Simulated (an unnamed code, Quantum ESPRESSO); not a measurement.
# Strain gauge factor of the direct gap in a Bi₂Se₃ quintuple layer, and its extrapolation to −3 %

A single quintuple layer of Bi₂Se₃, five atomic sheets stacked Se–Bi–Se–Bi–Se, can take up strain when it is grown on a substrate with a different lattice constant. Anyone who wants to know how far its optical absorption edge then moves needs the gauge factor of the direct gap, and needs to know how far beyond the computed strains it may be used. Here the smallest direct gap on the mesh of k points has been computed at four biaxial strains. A fifth calculation, at −3 %, is kept out of the fit as a test.

| quantity | symbol | value | unit | origin |
| --- | --- | --- | --- | --- |
| strain of the withheld run | ε^* | −3 | % | setting of the series |
| gap at −1.5 % (first fitted row) | E_a | 1.325 | eV | computed [1] |
| gap at 3 % (last fitted row) | E_b | 1.143 | eV | computed [1] |

[1] Computed: Quantum ESPRESSO 7.5, plane-wave DFT, PBE, GBRV ultrasoft pseudopotentials.

Fitted rows; u = ε less its mean, w = E_g less its mean; the sums of the last two columns are S_xx and S_xy (computed: Quantum ESPRESSO 7.5, plane-wave DFT, PBE, GBRV ultrasoft pseudopotentials):

| row | ε (%) | E_g (eV) | u | w | u² | u·w |
| --- | --- | --- | --- | --- | --- | --- |
| 1 | −1.5 | 1.325 | −2.25 | 0.0878 | 5.062 | −0.19755 |
| 2 | 0.0 | 1.271 | −0.75 | 0.0338 | 0.562 | −0.02535 |
| 3 | 1.5 | 1.210 | 0.75 | −0.0272 | 0.562 | −0.02040 |
| 4 | 3.0 | 1.143 | 2.25 | −0.0942 | 5.062 | −0.21195 |
| sum | 3.0 | 4.949 |  |  | 11.248 | −0.45525 |
| mean | 0.75 | 1.2372 |  |  |  |  |

## A student's solution, with an error in it

To first order the gap changes in proportion to the strain, with D as the factor. I therefore fit E_g = Dε by least squares, which gives D = Σ εE_g / Σ ε². The table lists centred sums, so I add back the products of the means:

D = (−0.45525 + 4 × 0.75 × 1.2372) / (11.248 + 4 × 0.75²) = 0.241 eV per %

The gauge factor is +241 meV per %, and the gap opens under tension.

## The unstrained layer has a gap

*Tutor's comments, from here to the end.* It is the change of the gap that is proportional to the strain, not the gap itself. Without a constant term the line is forced through the origin. It gives the unstrained layer no gap, where the table has 1.271 eV, and a negative gap under any compression. The sign alone should have raised suspicion, because the gap falls from each row to the next as the strain rises.

The false slope comes from the product of the two means, so its size is set by the gap and not by the response to strain. Had the four strains been centred on zero, that product would have vanished and the slope would have come out right, although the line would still have missed the gaps themselves.

## Two band edges, two deformation potentials

To first order in the strain, each edge moves by its own deformation potential:

E_c = E_c0 + D_c ε,  E_v = E_v0 + D_v ε

The direct gap is their difference at one k point:

E_g = E₀ + Dε,  D = D_c − D_v

This drops the terms in ε² and assumes that the smallest direct gap stays at the same k point. The heights of the atoms are held while the in-plane lattice is scaled, so D is a clamped value.

Band edges from the vacuum level in the fitted rows, and both gaps (computed: Quantum ESPRESSO 7.5, plane-wave DFT, PBE, GBRV ultrasoft pseudopotentials):

| ε (%) | valence top (eV) | conduction bottom (eV) | fundamental gap (eV) | least direct gap (eV) |
| --- | --- | --- | --- | --- |
| −1.5 | −5.923 | −4.986 | 0.938 | 1.325 |
| 0 | −6.002 | −5.133 | 0.869 | 1.271 |
| 1.5 | −6.072 | −5.267 | 0.805 | 1.210 |
| 3 | −6.135 | −5.391 | 0.743 | 1.143 |

Over the fitted range both extreme edges sink from the vacuum level, the valence top by about 0.21 eV and the conduction bottom by about 0.41 eV. The conduction edge moves more, so tension narrows the gap. These two edges lie at different k points and bound the indirect fundamental gap, which shrinks by about 0.2 eV; the direct gap shrinks by slightly less, 0.182 eV.

Least squares minimises Σ(E_g − E₀ − Dε)². Setting the derivative with respect to E₀ to zero makes the line pass through the means. The derivative with respect to D then gives

D = S_xy / S_xx

## The gauge factor

D = −0.45525 / 11.248 = −0.0405 eV per %

This is 1000 × (−0.0405) = −40.5 meV per %, or, per unit strain, D₁ = 100 × (−0.0405) = −4.05 eV. The gap at zero strain on the line is

E₀ = 1.2372 − (−0.0405) × 0.75 = 1.2676 eV

Residuals of the line, E_g less (intercept + slope × ε) (arithmetic):

| ε | E_g | line | residual |
| --- | --- | --- | --- |
| −1.5 | 1.325 | 1.3284 | −0.0034 |
| 0.0 | 1.271 | 1.2676 | 0.0034 |
| 1.5 | 1.210 | 1.2068 | 0.0031 |
| 3.0 | 1.143 | 1.1461 | −0.0031 |

The end rows lie below the line and the middle rows above it, which is the mark of a downward curvature. Squaring the four residuals, adding them, dividing by n − 2 = 2 and taking the root gives the scatter s = 0.0046 eV.

## Three laws carried to −3 %

**Straight line.**

E*_lin = 1.2676 + (−0.0405) × (−3) = 1.389 eV

The withheld strain lies 3.75 % from the mean of the data, and the standard error of the prediction grows with that distance:

σ_pred = s √[1 + 1/n + (ε* − ε̄)²/S_xx]

σ_pred = 0.0046 × √(1 + 1/4 + 14.06/11.248) = 0.0073 eV

The calculations are deterministic, so this is a yardstick for the misfit and not a probability.

**Power law.** Hopping integrals and bonding–antibonding splittings fall as powers of the bond length. If the whole gap did so, and the bond length followed the lattice constant, then, with ε now a fraction,

E_g = E₀(1 + ε)^(−p) ≈ E₀[1 − pε + p(p + 1)ε²/2]

The exponent follows from the first and last rows:

p = −ln(1.143/1.325) / ln[(1 + 0.03)/(1 − 0.015)] = 3.31

E*_pow = 1.325 × [(1 − 0.03)/(1 − 0.015)]^(−3.31) = 1.394 eV

A gap that falls with tension needs a positive p, and a positive p makes the curvature positive. This law therefore cannot bend the way the rows do.

**Parabola.** For equal steps a parabola has constant second differences. Taken towards compression, the gap rises by 0.067, 0.061 and 0.054 eV. The mean second difference is

δ̄² = [(1.325 − 1.271) − (1.210 − 1.143)] / 2 = −0.0065 eV

The next row is the last one, plus the last step, plus this constant:

E*_par = 1.325 + (1.325 − 1.271) − 0.0065 = 1.373 eV

The same steps show that the local gauge factor runs from about −45 meV per % at the stretched end to about −36 at the compressed end. It changes by roughly 3 meV per % for each per cent of strain.

## The withheld calculation decides for curvature

| quantity | model | reference value | unit | model less reference |
| --- | --- | --- | --- | --- |
| least direct gap on the mesh at −3 %, parabola | 1.373 | 1.372 (a) | eV | +0.0010 |
| least direct gap on the mesh at −3 %, straight line | 1.389 | 1.372 (a) | eV | +0.017 |
| least direct gap on the mesh there, power law | 1.394 | 1.372 (a) | eV | +0.022 |
| gauge factor, against the same four strains at another level | −40.5 | −40.5 (b) | meV per % | 0 (+0.0 %) |

(a) Full calculation of the withheld strain, by Quantum ESPRESSO 7.5, plane-wave DFT, PBE, GBRV ultrasoft pseudopotentials.

(b) Full calculation: Quantum ESPRESSO 7.5, plane-wave DFT, PBE, SSSP efficiency pseudopotentials.

The reference at −3 % is a calculation with the same functional and pseudopotentials as the fitted rows. It tests the law for the strain, not the functional.

The straight line comes out 0.017 eV too high, more than twice its standard error. Replacing it by the parabola lowers the prediction by 0.016 eV, so the missing curvature is shown to account for nearly all of the miss. The parabola agrees with the reference to about 0.001 eV. The power law does worse than the line because it bends the wrong way. A likely reason is that a gap is what remains of a splitting after the widths of the bands are taken off, and a difference of two powers need not itself be a power.

The run with the SSSP collection gives the same gauge factor. That collection takes its bismuth and selenium potentials from GBRV, so the agreement is expected by construction: it checks the numerical settings, not the potentials.

The answer is thus a mean gauge factor of −40.5 meV per % between −1.5 and 3 %, with the parabola as the law to use for the step to −3 %.

## Where the formula holds

- **Strain.** Between −1.5 and 3 % the line reproduces the computed gaps to within 0.0034 eV. Beyond that the neglected ε² term makes a growing error. The parabola has been tested one step further, on the compressed side only. If the smallest direct gap moves to another k point, a new D applies.
- **Zero of strain.** PBE lattice constants are typically too long by roughly a per cent. An error of that size shifts the gauge factor at the true lattice constant by about 3 meV per %.
- **Free thickness.** A real sheet changes its thickness when stretched. The response of the gap to the atomic heights then adds to the clamped D, and an experiment sees the sum.
- **Spin–orbit coupling.** This is the most serious limit for a bismuth compound. The coupling, left out here, can shift the bismuth p levels by tenths of an eV, and in the bulk crystal it inverts the order of the bands at the zone centre. Both the gap and D can change, so −40.5 meV per % describes the model without this coupling and is no forecast for a real film. PBE also makes the gap itself too small; its shifts are usually more trustworthy.
- **Thickness, temperature and doping.** The result is for one quintuple layer with a static lattice and no added carriers. In thicker films the coupling between layers changes the gap. At finite temperature lattice vibrations and thermal expansion shift it, and under heavy doping band filling and screening move the absorption edge.

Measured cost of this study's runs, whether or not they are used above (PBE, Bi2Se3), on shared hosts:

| program | run | atoms | k-mesh | cutoff | hardware | wall time |
| --- | --- | --- | --- | --- | --- | --- |
| unnamed code | cell relaxation | 5 | 6×6×1 | 420 eV | 4 threads of Arm Neoverse V2 | 11 s |
